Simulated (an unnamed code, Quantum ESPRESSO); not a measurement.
# CsCuCl2 (invented, started as alpha-NaFeO2): band edges in two programs, part 2 of 4

How far can the band-edge numbers of CsCuCl2 (invented, started as alpha-NaFeO2) be trusted? Compute them twice, with different programs.

Quantum ESPRESSO 7.5 and the unnamed code; DFT PBE, scalar-relativistic, plane waves, GBRV ultrasoft pseudopotentials (the session's first sound run).

So far, gap on the ground-state mesh (eV): step 2 (ground state, Quantum ESPRESSO) 1.26.

## (3) Bands over the whole zone, Quantum ESPRESSO

A mesh of 12×12×12 points at fixed density shows where the extrema lie and feeds the interpolation.

The input, nscf.in:

```
 &control
  verbosity = 'high'
    calculation='nscf',
    prefix='x',
    outdir='./tmp',
    pseudo_dir='./pseudo',
 /
 &system
  nbnd = 31
    ibrav=0,
    nat=4,
    ntyp=3,
    ecutwfc=45.0,
    ecutrho=270.0,
    occupations='fixed',
 /
 &electrons
  diago_full_acc = .true.
  diago_thr_init = 1.0d-9
    conv_thr=1.0d-12,
    mixing_beta=0.7,
    electron_maxstep=100,
 /
ATOMIC_SPECIES
 Cs    132.9055  Cs.upf
 Cu     63.5460  Cu.upf
 Cl     35.4500  Cl.upf
CELL_PARAMETERS angstrom
     2.064596503    1.191995347    7.234960367
    -2.064596503    1.191995347    7.234960367
     0.000000000   -2.383990694    7.234960367
ATOMIC_POSITIONS crystal
 Cs     0.000000000   0.000000000   0.000000000
 Cu     0.500000000   0.500000000   0.500000000
 Cl     0.223806600   0.223806600   0.223806600
 Cl     0.776193400   0.776193400   0.776193400
K_POINTS automatic
 12 12 12 0 0 0
```

The run is started by

```
$ OMP_NUM_THREADS=1 mpirun -n 4 pw.x -nk 4 -in nscf.in > nscf.out
```

What it wrote:

```text
[banner, memory and clock lines left out]
Program PWSCF v.7.5

     Atomic positions and unit cell read from directory:
     ./tmp/x.save/

     Message from routine setup:
     using ibrav=0 with symmetry is DISCOURAGED, use correct ibrav instead

     G-vector sticks info

     bravais-lattice index     =            0
     lattice parameter (alat)  =      14.3952  a.u.
     unit-cell volume          =     720.9311 (a.u.)^3
     number of atoms/cell      =            4
     number of atomic types    =            3
     number of electrons       =        42.00
     number of Kohn-Sham states=           31
     kinetic-energy cutoff     =      45.0000  Ry
     charge density cutoff     =     270.0000  Ry
     Exchange-correlation=  SLA  PW   PBX  PBC
                           (   1   4   3   4   0   0   0)

     celldm(1)=  14.395207  celldm(2)=   0.000000  celldm(3)=   0.000000
     celldm(4)=   0.000000  celldm(5)=   0.000000  celldm(6)=   0.000000

     crystal axes: (cart. coord. in units of alat)
               a(1) = (   0.271029   0.156479   0.949767 )
               a(2) = (  -0.271029   0.156479   0.949767 )
               a(3) = (   0.000000  -0.312958   0.949767 )

     reciprocal axes: (cart. coord. in units 2 pi/alat)
               b(1) = (  1.844819  1.065107  0.350963 )
               b(2) = ( -1.844819  1.065107  0.350963 )
               b(3) = (  0.000000 -2.130214  0.350963 )

     PseudoPot. # 1 for Cs read from file:
     ./pseudo/Cs.upf
     Pseudo is Ultrasoft + core correction, Zval =  9.0
     Using radial grid of  905 points,  6 beta functions with:
                l(1) =   0
                l(2) =   0
                l(3) =   1
                l(4) =   1
                l(5) =   2
                l(6) =   2
     Q(r) pseudized with  6 coefficients,  rinner =    1.500   1.500   1.500
                                                       1.500   1.500

     PseudoPot. # 2 for Cu read from file:
     ./pseudo/Cu.upf
     Pseudo is Ultrasoft + core correction, Zval = 19.0
     Using radial grid of  867 points,  6 beta functions with:
                l(1) =   0
                l(2) =   0
                l(3) =   1
                l(4) =   1
                l(5) =   2
                l(6) =   2
     Q(r) pseudized with  8 coefficients,  rinner =    1.150   1.150   1.150
                                                       1.150   1.150

     PseudoPot. # 3 for Cl read from file:
     ./pseudo/Cl.upf
     Pseudo is Ultrasoft + core correction, Zval =  7.0
     Using radial grid of  909 points,  6 beta functions with:
                l(1) =   0
                l(2) =   0
                l(3) =   1
                l(4) =   1
                l(5) =   2
                l(6) =   2
     Q(r) pseudized with  8 coefficients,  rinner =    1.300   1.300   1.300
                                                       1.300   1.300

     atomic species   valence    mass     pseudopotential
     Cs                9.00   132.90550     Cs( 1.00)
     Cu               19.00    63.54600     Cu( 1.00)
     Cl                7.00    35.45000     Cl( 1.00)

     12 Sym. Ops., with inversion, found

   Cartesian axes

     site n.     atom                  positions (alat units)
         1        Cs     tau(   1) = (   0.0000000   0.0000000   0.0000000  )
         2        Cu     tau(   2) = (   0.0000000   0.0000000   1.4246506  )
         3        Cl     tau(   3) = (   0.0000000   0.0000000   0.6376924  )
         4        Cl     tau(   4) = (   0.0000000  -0.0000000   2.2116089  )

   Crystallographic axes

     site n.     atom                  positions (cryst. coord.)
         1        Cs     tau(   1) = (  0.0000000  0.0000000  0.0000000  )
         2        Cu     tau(   2) = (  0.5000000  0.5000000  0.5000000  )
         3        Cl     tau(   3) = (  0.2238066  0.2238066  0.2238066  )
         4        Cl     tau(   4) = (  0.7761934  0.7761934  0.7761934  )

     number of k points=   189
                       cart. coord. in units 2pi/alat
        k(    1) = (   0.0000000   0.0000000   0.0000000), wk =   0.0011574
        k(    2) = (   0.0000000  -0.1775178   0.0292469), wk =   0.0069444
        k(    3) = (   0.0000000  -0.3550357   0.0584939), wk =   0.0069444
        k(    4) = (   0.0000000  -0.5325535   0.0877408), wk =   0.0069444
        k(    5) = (   0.0000000  -0.7100713   0.1169877), wk =   0.0069444
        k(    6) = (   0.0000000  -0.8875891   0.1462347), wk =   0.0069444
        [...]

                       cryst. coord.
        k(    1) = (   0.0000000   0.0000000   0.0000000), wk =   0.0011574
        k(    2) = (   0.0000000   0.0000000   0.0833333), wk =   0.0069444
        k(    3) = (   0.0000000   0.0000000   0.1666667), wk =   0.0069444
        k(    4) = (   0.0000000   0.0000000   0.2500000), wk =   0.0069444
        k(    5) = (   0.0000000   0.0000000   0.3333333), wk =   0.0069444
        k(    6) = (  -0.0000000  -0.0000000   0.4166667), wk =   0.0069444
        [...]

     Dense  grid:    54101 G-vectors     FFT dimensions: (  75,  75,  75)

     Smooth grid:    29387 G-vectors     FFT dimensions: (  64,  64,  64)

     The potential is recalculated from file :
     ./tmp/x.save/charge-density

     negative rho (up, down):  2.932E-02 0.000E+00
     Starting wfcs are   34 randomized atomic wfcs

     Band Structure Calculation
     Davidson diagonalization with overlap

     Computing kpt #:     1  of    48 on this pool

     Computing kpt #:     2  of    48 on this pool

     Computing kpt #:     3  of    48 on this pool

     Computing kpt #:     4  of    48 on this pool

     Computing kpt #:     5  of    48 on this pool

     Computing kpt #:     6  of    48 on this pool

     Computing kpt #:     7  of    48 on this pool

     Computing kpt #:     8  of    48 on this pool

     Computing kpt #:     9  of    48 on this pool

     Computing kpt #:    10  of    48 on this pool

     Computing kpt #:    11  of    48 on this pool

     Computing kpt #:    12  of    48 on this pool

     Computing kpt #:    13  of    48 on this pool

     Computing kpt #:    14  of    48 on this pool

     Computing kpt #:    15  of    48 on this pool

     Computing kpt #:    16  of    48 on this pool

[...]
Computing kpt #:    41  of    48 on this pool

     Computing kpt #:    42  of    48 on this pool

     Computing kpt #:    43  of    48 on this pool

     Computing kpt #:    44  of    48 on this pool

     Computing kpt #:    45  of    48 on this pool

     Computing kpt #:    46  of    48 on this pool

     Computing kpt #:    47  of    48 on this pool

     Computing kpt #:    48  of    48 on this pool

     ethr =  1.00E-09,  avg # of iterations = 53.6

     End of band structure calculation

          k = 0.0000 0.0000 0.0000 (  3695 PWs)   bands (ev):

  -103.8108 -61.3170 -61.2418 -61.2418 -15.7272  -9.0845  -8.6535  -2.3649
    -2.0580  -2.0580   1.7671   2.7204   2.7204   3.5475   3.5475   3.9178
     5.7303   5.7303   5.8101   6.4139   6.4139   7.7192   9.3819  10.4312
    11.2169  11.2169  13.1057  13.1057  13.2343  13.2343  13.9684

          k = 0.0000-0.1775 0.0292 (  3704 PWs)   bands (ev):

  -103.8108 -61.3170 -61.2418 -61.2418 -15.7172  -9.0703  -8.6478  -2.3689
    -2.1526  -2.0789   1.8118   2.7003   2.7166   3.3834   3.5154   3.8693
     5.7391   5.7514   5.8287   6.3928   6.4041   7.9543   9.4985  10.3767
    11.2713  11.3478  12.5034  13.1343  13.1415  13.3288  14.4590

          k = 0.0000-0.3550 0.0585 (  3699 PWs)   bands (ev):

  -103.8108 -61.3170 -61.2418 -61.2418 -15.6898  -9.0291  -8.6349  -2.4057
    -2.3650  -2.1351   1.8650   2.6315   2.7043   3.0765   3.4342   3.7662
     5.7424   5.7994   5.8611   6.3205   6.3833   8.5033   9.7071  10.2640
    11.5567  11.7389  11.9903  12.8643  13.0836  13.7323  14.7056

          k = 0.0000-0.5326 0.0877 (  3686 PWs)   bands (ev):

  -103.8108 -61.3170 -61.2418 -61.2418 -15.6519  -8.9657  -8.6248  -2.6889
    -2.3851  -2.2097   1.7845   2.4797   2.6827   2.9274   3.3364   3.6625
     5.7365   5.8432   5.8680   6.2381   6.3702   9.0153   9.5172  10.6818
    11.7775  11.9407  12.3637  12.9504  12.9599  14.3481  14.4430

     [... levels at further points cut ...]
          k = 0.0000 0.0000-0.5264 (  3660 PWs)   bands (ev):

  -103.8108 -61.3170 -61.2417 -61.2417 -15.7266  -9.1703  -8.5531  -2.4158
    -2.0592  -2.0592   2.1153   2.7837   2.7837   3.3608   3.4607   3.4607
     5.7347   5.7347   5.8115   6.4578   6.4578   8.7598   8.8633   9.8585
    11.3141  11.3141  12.0207  12.0207  14.2575  15.1769  15.1769

     highest occupied, lowest unoccupied level (ev):     6.4578    7.7192

     XML data file, pseudopotentials, collected wavefunctions
```

This step gave:

| Quantity | Value |
| --- | --- |
| gap on the band mesh | 1.262 eV |

(Continued in part 3 of 4.)

[Launcher and loader lines and one remark on files are left out of these logs.]

[Logs are printed without paths, hosts, clocks, repeated set-up lines and the standing remarks that a program may print on its own settings, such as how far it seeks lower states.]

[Hosts, paths, dates, database ids (printed as entryN), source tags and the programs' standing remarks are cut or masked in the printed files.]
